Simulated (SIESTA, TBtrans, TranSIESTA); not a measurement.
# Green-function transport: 1 layer of Al in Au(111), on the host's in-plane sites, first of a series, part 3 of 4

Aim: the trend of the conductance over a series that starts from 1 layer of Al in Au(111), on the host's in-plane sites. The current runs along the third cell vector; the first and last atoms are layers of the leads.

SIESTA 5.4.2, TranSIESTA 5.4.2 and TBtrans 5.4.2; PBE, numerical atomic orbitals (DZP), PseudoDojo norm-conserving files converted to PSML; Green functions with half-infinite leads (the session's first sound run).

So far, transmission at the Fermi level: step 4 (transmission at zero bias, 15 atoms, case layers 1) 0.709; step 6 (2 layers of Al in Au(111), on the host's in-plane sites, case …) 0.705. Also open channels of the lead: step 4 0.805.

## (8) Transmission at zero bias, 15 atoms, case layers 3

This step: PBE, numerical atomic orbitals (DZP), PseudoDojo norm-conserving files converted to PSML; open system by non-equilibrium Green functions (TBtrans 5.4.2).

Input file TBT.fdf:

```
TS.Voltage 0 eV
%block TBT.k
  18 0 0 0.0
  0 18 0 0.0
  0 0 1 0.0
%endblock TBT.k
%block TBT.Contour.line
  from -1.02 eV to 1.02 eV
  delta 0.04 eV
  method mid-rule
%endblock TBT.Contour.line
TBT.T.Bulk true
TBT.DOS.Gf true
TBT.T.Eig 0
TBT.Elecs.Eta 0.0001 eV
%include DEV.fdf
```

Run with:

```console
$ OMP_NUM_THREADS=1 mpirun -n 4 tbtrans TBT.fdf > s2.tbt0.out
```

What it wrote:

```text
[set-up: chosen lines alone; mixer, timer, moment and ruler lines and repeats of a warning are left out throughout]
                           *  WELCOME TO TBtrans  *
reinit: Reading from file TBT.fdf
reinit: System Label: DEV
tbt: Number of transport k-points = 164
tbt: Electronic temperature (reference)             =  300.0000 K
tbt: No applied bias
tbt:           >> Electrodes <<
tbt: >> Left
tbt:   Chemical shift                               =    0.000000 eV
tbt:   Electronic temperature                       =  300.000000 K
[...]
tbt:   Electronic temperature                       =  300.000000 K
tbt:   Electrode self-energy imaginary Eta          =  0.1000E-03 eV
ts:              >> TBtrans contour <<
 Left principal cell is perfect!
 Right principal cell is perfect!
Region (9): [A]-device
  [ 4 -- 12 ]
  [ 1 -- 3 ]
  [ 4 -- 5 ]
  [ 13 -- 15 ]
  [ 11 -- 12 ]
Region (5): [TRI] device region
tbt: [memory] sum of electrode and sparse: 4.834 MB
tbt: Estimated file size of DEV.TBT.nc: 8.625 MB
[...]
Currents (ensure entire Fermi function window):
Left -> Right, V [V] / I [A]:  0.00000     V /  0.00000     A
Left -> Right, V [V] / P [W]:  0.00000     V /  0.00000     W
```

The job ended after 56 s (4 MPI ranks of Arm Neoverse V1, shared host; peak memory 0.23 GiB).

One spin. Transmission against energy, zero at the Fermi level:

energy (eV), transmission and a bar from the least value:
```
   -1.000      0.547 
   -0.920      0.554 #
   -0.800      0.566 ##
   -0.720      0.572 ###
   -0.600      0.584 #####
   -0.520      0.587 #####
   -0.440      0.597 ######
   -0.320      0.625 ##########
   -0.240      0.689 ##################
   -0.160      0.706 ####################
   -0.040      0.719 ######################
    0.000      0.722 ######################
    0.040      0.725 ######################
    0.160      0.731 #######################
    0.240      0.734 ########################
    0.320      0.734 ########################
    0.440      0.728 #######################
    0.520      0.730 #######################
    0.600      0.746 #########################
    0.720      0.785 ##############################
    0.800      0.750 ##########################
    0.920      0.741 #########################
    1.000      0.722 ######################
```

The conductance is 0.722 G0, 1.9 % over that of the case layers 1. By hand: Mott's formula S = −(π²k²T/3e) d ln T/dE has the factor 7.33 µV/K × eV at 300 K; T(−0.05 eV) = 0.7182 and T(+0.05 eV) = 0.7253 give a slope of 0.0985 per eV and S ≈ -0.722 µV/K, against -0.727 from the full integral. Per area that is a resistance of 0.00135 Ω µm², or 0.140 fΩ m² once the contact resistance of the lead's 0.8054 channels (thermal mean) is taken off.

## (9) The junction at zero bias, 18 atoms, case layers 4

This step: PBE, numerical atomic orbitals (DZP), PseudoDojo norm-conserving files converted to PSML; open system by non-equilibrium Green functions (TranSIESTA 5.4.2).

System of this step: 4 layers of Al in Au(111), on the host's in-plane sites. The cell holds 18 atoms: 14 Au and 4 Al. Its edges and angles: a = 2.949 Å, b = 2.949 Å, c = 42.463 Å, α = 90.0°, β = 90.0°, γ = 60.0°. Regions: left electrode layer, 3 atoms (3 Au); scattering region, 12 atoms (8 Au and 4 Al); right electrode layer, 3 atoms (3 Au). The structure's axis is c.

Changed here: layers 4.

Input file DEV.fdf:

```
SystemLabel DEV
NumberOfAtoms 18
NumberOfSpecies 2
%block ChemicalSpeciesLabel
  1 79 Au
  2 13 Al
%endblock ChemicalSpeciesLabel
LatticeConstant 1.0 Ang
%block LatticeVectors
  2.948635 0.000000 0.000000
  1.474318 2.553593 0.000000
  0.000000 0.000000 42.463031
%endblock LatticeVectors
AtomicCoordinatesFormat Ang
%block AtomicCoordinatesAndAtomicSpecies
  0.000000 0.000000 1.203775 1
  1.474318 0.851198 3.611326 1
  2.948635 1.702395 6.018877 1
  0.000000 0.000000 8.426427 1
  1.474318 0.851198 10.833978 1
  2.948635 1.702395 13.241528 1
  0.000000 0.000000 15.539969 2
  1.474318 0.851198 17.729300 2
  2.948635 1.702395 19.918630 2
  0.000000 0.000000 22.107961 2
  1.474318 0.851198 24.406402 1
  2.948635 1.702395 26.813952 1
  0.000000 0.000000 29.221503 1
  1.474318 0.851198 31.629054 1
  2.948635 1.702395 34.036604 1
  0.000000 0.000000 36.444155 1
  1.474318 0.851198 38.851705 1
  2.948635 1.702395 41.259256 1
%endblock AtomicCoordinatesAndAtomicSpecies
XC.Functional GGA
XC.Authors PBE
PAO.BasisSize DZP
PAO.EnergyShift 0.01 Ry
PAO.SplitNorm 0.15
Mesh.Cutoff 300 Ry
ElectronicTemperature 300 K
Spin non-polarized
MaxSCFIterations 200
SCF.MustConverge true
SCF.DM.Tolerance 0.002
SCF.H.Tolerance 0.03 eV
TS.SCF.DM.Tolerance 0.0001
TS.SCF.H.Tolerance 2.205e-04 Ry
SCF.Mixer.Method Pulay
SCF.Mixer.Weight 0.05
SCF.Mixer.History 10
WriteMullikenPop 1
%block kgrid.MonkhorstPack
  10 0 0 0.0
  0 10 0 0.0
  0 0 2 0.0
%endblock kgrid.MonkhorstPack
%block TS.Elecs
  Left
  Right
%endblock TS.Elecs
%block TS.Elec.Left
  HS ELEC.TSHS
  DM-init bulk
  chemical-potential Left
  semi-inf-direction -A3
  electrode-position 1
  bulk true
  Eta 0.0001 eV
  Out-of-core true
  tbt.Out-of-core false
%endblock TS.Elec.Left
%block TS.Elec.Right
  HS ELEC.TSHS
  DM-init bulk
  chemical-potential Right
  semi-inf-direction +A3
  electrode-position end -1
  bulk true
  Eta 0.0001 eV
  Out-of-core true
  tbt.Out-of-core false
%endblock TS.Elec.Right
%block TS.ChemPots
  Left
  Right
%endblock TS.ChemPots
%block TS.ChemPot.Left
  mu V/2
  contour.eq
    begin
      C-Left
      T-Left
    end
%endblock TS.ChemPot.Left
%block TS.Contour.C-Left
  part circle
  from -130.0 eV + V/2 to -10 kT + V/2
  points 40
  method g-legendre
%endblock TS.Contour.C-Left
%block TS.Contour.T-Left
  part tail
  from prev to inf
  points 10
  method g-fermi
%endblock TS.Contour.T-Left
%block TS.ChemPot.Right
  mu -V/2
  contour.eq
    begin
      C-Right
      T-Right
    end
%endblock TS.ChemPot.Right
%block TS.Contour.C-Right
  part circle
  from -130.0 eV - V/2 to -10 kT - V/2
  points 40
  method g-legendre
%endblock TS.Contour.C-Right
%block TS.Contour.T-Right
  part tail
  from prev to inf
  points 10
  method g-fermi
%endblock TS.Contour.T-Right
TS.Elecs.Neglect.Principal true
TS.Contours.Eq.Pole 2.5 eV
%block TS.Contours.nEq
  neq
%endblock TS.Contours.nEq
%block TS.Contour.nEq.neq
  part line
  from -|V|/2 - 5 kT to |V|/2 + 5 kT
  delta 0.02 eV
  method mid-rule
%endblock TS.Contour.nEq.neq
Diag.ParallelOverK true
SaveElectrostaticPotential true
DM.UseSaveDM true
SolutionMethod transiesta
TS.Voltage 0 eV
TS.SCF.dQ.Converge false
TS.Contours.nEq.Eta 0.005 eV
```

Run with:

```console
$ OMP_NUM_THREADS=1 mpirun -n 4 siesta DEV.fdf > s3.scf0.out
```

What it wrote:

```text
[...]
initatomlists: Number of atoms, orbitals, and projectors:     18   318   422
siesta: k-grid: Number of k-points = 116
ts: Voltage                                         =    0.0000 Volts
Attempting to read DM, EDM from TSDE file... Failed...
Attempting to read DM from file... Failed...
InitMesh: MESH = 30 x 30 x 450 = 405000
[...]
iscf     Eharris(eV)        E_KS(eV)     FreeEng(eV)     dDmax    Ef(eV) dHmax(eV)
[...]
ts-scf:   11   -64022.891468   -64022.891233   -64022.891233  0.000096 -2.843869  0.072579
[...]
ts-scf:   13   -64022.897651   -64022.896245   -64022.896245  0.000061 -2.843869  0.003606
ts-q:   163.578    56.579     0.423    56.579     0.423  0.320E-02
ts-scf:   14   -64022.898132   -64022.897182   -64022.897182  0.000041 -2.843869  0.002080
[...]
SCF Convergence by DM+H criterion
max |DM_out - DM_in|         :     0.0000406121
max |H_out - H_in|      (eV) :     0.0020795368
     Q(TS) - Q(dev)          :     0.0032011391
SCF cycle converged after 14 iterations
Total charge                  [Q]  :    278.00320
Excess charge                [dQ]  :  3.20114E-03
siesta:         Total =  -56693.268414
siesta:         Fermi =      -2.843869
Job completed
```

The job ended after 3.2 min (4 MPI ranks; peak memory 1 GiB).

The open region is not held to a fixed charge; it ends 0.0032 electron over neutrality, which is small.

## (10) T(E) at 0 V, 18 atoms, case layers 4

This step: PBE, numerical atomic orbitals (DZP), PseudoDojo norm-conserving files converted to PSML; open system by non-equilibrium Green functions (TBtrans 5.4.2).

TBT.fdf is that of step 8.

Run with:

```console
$ OMP_NUM_THREADS=1 mpirun -n 4 tbtrans TBT.fdf > s3.tbt0.out
```

What it wrote:

```text
[set-up: chosen lines alone; mixer, timer, moment and ruler lines and repeats of a warning are left out throughout]
                           *  WELCOME TO TBtrans  *
reinit: Reading from file TBT.fdf
reinit: System Label: DEV
tbt: Number of transport k-points = 164
tbt: Electronic temperature (reference)             =  300.0000 K
tbt: No applied bias
tbt:           >> Electrodes <<
tbt: >> Left
tbt:   Chemical shift                               =    0.000000 eV
tbt:   Electronic temperature                       =  300.000000 K
[...]
tbt:   Electronic temperature                       =  300.000000 K
tbt:   Electrode self-energy imaginary Eta          =  0.1000E-03 eV
ts:              >> TBtrans contour <<
 Left principal cell is perfect!
 Right principal cell is perfect!
Region (12): [A]-device
  [ 4 -- 15 ]
  [ 1 -- 3 ]
  [ 4 -- 5 ]
  [ 16 -- 18 ]
  [ 14 -- 15 ]
Region (6): [TRI] device region
tbt: [memory] sum of electrode and sparse: 5.822 MB
tbt: Estimated file size of DEV.TBT.nc: 10.253 MB
[...]
Currents (ensure entire Fermi function window):
Left -> Right, V [V] / I [A]:  0.00000     V /  0.00000     A
Left -> Right, V [V] / P [W]:  0.00000     V /  0.00000     W
```

Wall time 58 s (4 MPI ranks); peak memory 0.19 GiB.

One spin. Transmission against energy, zero at the Fermi level:

```
energy (eV)  transmission
     -1.000         0.563
     -0.920         0.570
     -0.800         0.587
     -0.720         0.590
     -0.600         0.599
     -0.520         0.607
     -0.440         0.626
     -0.320         0.675
     -0.240         0.713
     -0.160         0.704
     -0.040         0.691
      0.000         0.687
      0.040         0.683
      0.160         0.666
      0.240         0.659
      0.320         0.661
      0.440         0.666
      0.520         0.664
      0.600         0.678
      0.640         0.699
      0.720         0.660
      0.800         0.689
      0.920         0.717
      1.000         0.721
```

The conductance is 0.687 G0, 3.1 % under that of the case layers 1. Per area that is a resistance of 0.00141 Ω µm², or 0.208 fΩ m² once the contact resistance of the lead's 0.8054 channels (thermal mean) is taken off.

## (11) The junction at zero bias, 18 atoms, case layers 5

This step: PBE, numerical atomic orbitals (DZP), PseudoDojo norm-conserving files converted to PSML; open system by non-equilibrium Green functions (TranSIESTA 5.4.2).

System of this step: 5 layers of Al in Au(111), on the host's in-plane sites. The cell holds 18 atoms: 13 Au and 5 Al. Its edges and angles: a = 2.949 Å, b = 2.949 Å, c = 42.245 Å, α = 90.0°, β = 90.0°, γ = 60.0°. Regions: left electrode layer, 3 atoms (3 Au); scattering region, 12 atoms (7 Au and 5 Al); right electrode layer, 3 atoms (3 Au). The structure's axis is c.

Changed here: layers 5.

DEV.fdf: that of step 9 with these lines changed.

```diff
@@ -11,3 +11,3 @@
   1.474318 2.553593 0.000000
-  0.000000 0.000000 42.463031
+  0.000000 0.000000 42.244811
 %endblock LatticeVectors
@@ -25,10 +25,10 @@
   0.000000 0.000000 22.107961 2
-  1.474318 0.851198 24.406402 1
-  2.948635 1.702395 26.813952 1
-  0.000000 0.000000 29.221503 1
-  1.474318 0.851198 31.629054 1
-  2.948635 1.702395 34.036604 1
-  0.000000 0.000000 36.444155 1
-  1.474318 0.851198 38.851705 1
-  2.948635 1.702395 41.259256 1
+  1.474318 0.851198 24.297292 2
+  2.948635 1.702395 26.595732 1
+  0.000000 0.000000 29.003283 1
+  1.474318 0.851198 31.410834 1
+  2.948635 1.702395 33.818384 1
+  0.000000 0.000000 36.225935 1
+  1.474318 0.851198 38.633485 1
+  2.948635 1.702395 41.041036 1
 %endblock AtomicCoordinatesAndAtomicSpecies
```

Run with:

```console
$ OMP_NUM_THREADS=1 mpirun -n 4 siesta DEV.fdf > s4.scf0.out
```

What it wrote:

```text
[...]
initatomlists: Number of atoms, orbitals, and projectors:     18   312   415
siesta: k-grid: Number of k-points = 116
ts: Voltage                                         =    0.0000 Volts
Attempting to read DM, EDM from TSDE file... Failed...
Attempting to read DM from file... Failed...
InitMesh: MESH = 30 x 30 x 450 = 405000
[...]
iscf     Eharris(eV)        E_KS(eV)     FreeEng(eV)     dDmax    Ef(eV) dHmax(eV)
[...]
ts-scf:   10   -60054.366999   -60054.367618   -60054.367618  0.000100 -2.841056  0.012484
[...]
ts-scf:   12   -60054.375601   -60054.371722   -60054.371722  0.000110 -2.841056  0.005700
ts-q:   147.577    56.579     0.424    56.579     0.423  0.334E-02
ts-scf:   13   -60054.371014   -60054.371382   -60054.371382  0.000036 -2.841056  0.002829
[...]
SCF Convergence by DM+H criterion
max |DM_out - DM_in|         :     0.0000364792
max |H_out - H_in|      (eV) :     0.0028294055
     Q(TS) - Q(dev)          :     0.0033370817
SCF cycle converged after 13 iterations
Total charge                  [Q]  :    262.00334
Excess charge                [dQ]  :  3.33708E-03
siesta:         Total =  -52724.742614
siesta:         Fermi =      -2.841056
Job completed
```

Wall time 3.4 min (4 MPI ranks); peak memory 1.1 GiB.

The open region is not held to a fixed charge; it ends 0.0033 electron over neutrality, which is small.

## (12) T(E) at 0 V, 18 atoms, case layers 5

This step: PBE, numerical atomic orbitals (DZP), PseudoDojo norm-conserving files converted to PSML; open system by non-equilibrium Green functions (TBtrans 5.4.2).

TBT.fdf is that of step 10.

Run with:

```console
$ OMP_NUM_THREADS=1 mpirun -n 4 tbtrans TBT.fdf > s4.tbt0.out
```

What it wrote:

```text
[set-up: chosen lines alone; mixer, timer, moment and ruler lines and repeats of a warning are left out throughout]
                           *  WELCOME TO TBtrans  *
reinit: Reading from file TBT.fdf
reinit: System Label: DEV
tbt: Number of transport k-points = 164
tbt: Electronic temperature (reference)             =  300.0000 K
tbt: No applied bias
tbt:           >> Electrodes <<
tbt: >> Left
tbt:   Chemical shift                               =    0.000000 eV
tbt:   Electronic temperature                       =  300.000000 K
[...]
tbt:   Electronic temperature                       =  300.000000 K
tbt:   Electrode self-energy imaginary Eta          =  0.1000E-03 eV
ts:              >> TBtrans contour <<
 Left principal cell is perfect!
 Right principal cell is perfect!
Region (12): [A]-device
  [ 4 -- 15 ]
  [ 1 -- 3 ]
  [ 4 -- 5 ]
  [ 16 -- 18 ]
  [ 14 -- 15 ]
Region (5): [TRI] device region
tbt: [memory] sum of electrode and sparse: 6.234 MB
tbt: Estimated file size of DEV.TBT.nc: 10.061 MB
[...]
Currents (ensure entire Fermi function window):
Left -> Right, V [V] / I [A]:  0.00000     V /  0.00000     A
Left -> Right, V [V] / P [W]:  0.00000     V /  0.00000     W
```

It took 59 s on 4 MPI ranks; peak memory 0.2 GiB.

One spin. Table of transmission by energy, zero at the Fermi level:

energy (eV), transmission and a bar from the least value:
```
   -1.000      0.563 
   -0.960      0.578 ###
   -0.880      0.579 ###
   -0.840      0.583 ####
   -0.800      0.587 #####
   -0.720      0.595 #######
   -0.680      0.599 ########
   -0.640      0.601 ########
   -0.560      0.605 #########
   -0.520      0.607 ##########
   -0.440      0.615 ###########
   -0.400      0.618 ############
   -0.360      0.618 ############
   -0.280      0.668 #######################
   -0.240      0.673 ########################
   -0.200      0.677 #########################
   -0.160      0.679 #########################
   -0.120      0.665 ######################
   -0.080      0.671 ########################
   -0.040      0.671 ########################
    0.000      0.668 #######################
    0.040      0.661 #####################
    0.080      0.644 ##################
    0.120      0.638 ################
    0.200      0.634 ################
    0.240      0.633 ###############
    0.280      0.632 ###############
    0.360      0.638 #################
    0.400      0.644 ##################
    0.440      0.650 ###################
    0.520      0.675 #########################
    0.560      0.659 #####################
    0.640      0.681 ##########################
    0.680      0.681 ##########################
    0.720      0.692 ############################
    0.800      0.684 ###########################
    0.840      0.678 #########################
    0.880      0.676 #########################
    0.960      0.697 #############################
    1.000      0.700 ##############################
```

The conductance is 0.665 G0, 6.2 % under that of the case layers 1. Per area that is a resistance of 0.00146 Ω µm², or 0.255 fΩ m² once the contact resistance of the lead's 0.8054 channels (thermal mean) is taken off.

## (13) The junction at zero bias, 18 atoms, case layers 6

This step: PBE, numerical atomic orbitals (DZP), PseudoDojo norm-conserving files converted to PSML; open system by non-equilibrium Green functions (TranSIESTA 5.4.2).

System of this step: 6 layers of Al in Au(111), on the host's in-plane sites. The cell holds 18 atoms: 12 Au and 6 Al. Cell: a = 2.949 Å, b = 2.949 Å, c = 42.027 Å, α = 90.0°, β = 90.0°, γ = 60.0°. Regions: left electrode layer, 3 atoms (3 Au); scattering region, 12 atoms (6 Au and 6 Al); right electrode layer, 3 atoms (3 Au). The structure's axis is c.

Changed here: layers 6.

DEV.fdf: that of step 11 with these lines changed.

```diff
@@ -11,3 +11,3 @@
   1.474318 2.553593 0.000000
-  0.000000 0.000000 42.244811
+  0.000000 0.000000 42.026591
 %endblock LatticeVectors
@@ -26,9 +26,9 @@
   1.474318 0.851198 24.297292 2
-  2.948635 1.702395 26.595732 1
-  0.000000 0.000000 29.003283 1
-  1.474318 0.851198 31.410834 1
-  2.948635 1.702395 33.818384 1
-  0.000000 0.000000 36.225935 1
-  1.474318 0.851198 38.633485 1
-  2.948635 1.702395 41.041036 1
+  2.948635 1.702395 26.486622 2
+  0.000000 0.000000 28.785063 1
+  1.474318 0.851198 31.192614 1
+  2.948635 1.702395 33.600164 1
+  0.000000 0.000000 36.007715 1
+  1.474318 0.851198 38.415265 1
+  2.948635 1.702395 40.822816 1
 %endblock AtomicCoordinatesAndAtomicSpecies
```

Run with:

```console
$ OMP_NUM_THREADS=1 mpirun -n 4 siesta DEV.fdf > s5.scf0.out
```

What it wrote:

```text
[...]
initatomlists: Number of atoms, orbitals, and projectors:     18   306   408
siesta: k-grid: Number of k-points = 116
ts: Voltage                                         =    0.0000 Volts
Attempting to read DM, EDM from TSDE file... Failed...
Attempting to read DM from file... Failed...
InitMesh: MESH = 30 x 30 x 450 = 405000
[...]
iscf     Eharris(eV)        E_KS(eV)     FreeEng(eV)     dDmax    Ef(eV) dHmax(eV)
[...]
ts-scf:    9   -56085.794931   -56085.797806   -56085.797806  0.000152 -2.862367  0.004050
[...]
ts-scf:   11   -56085.799007   -56085.798873   -56085.798873  0.000065 -2.862367  0.040540
ts-q:   131.576    56.579     0.423    56.579     0.423  0.180E-02
ts-scf:   12   -56085.801594   -56085.800162   -56085.800162  0.000082 -2.862367  0.000967
[...]
SCF Convergence by DM+H criterion
max |DM_out - DM_in|         :     0.0000819107
max |H_out - H_in|      (eV) :     0.0009673226
     Q(TS) - Q(dev)          :     0.0018005255
SCF cycle converged after 12 iterations
Total charge                  [Q]  :    246.00180
Excess charge                [dQ]  :  1.80053E-03
siesta:         Total =  -48756.171394
siesta:         Fermi =      -2.862367
Job completed
```

It took 3.4 min on 4 MPI ranks; peak memory 1.1 GiB.

The open region is not held to a fixed charge; it ends 0.0018 electron over neutrality, which is small.

[end of part 3 of 4]

[Logs are printed without paths, hosts, clocks, repeated set-up lines and the standing remarks that a program may print on its own settings, such as how far it seeks lower states.]

[Hosts, paths, dates, database ids (printed as entryN), source tags and the programs' standing remarks are cut or masked in the printed files.]

[The hand estimate by Mott's formula is printed only where it lies within 25 % of the full integral.]
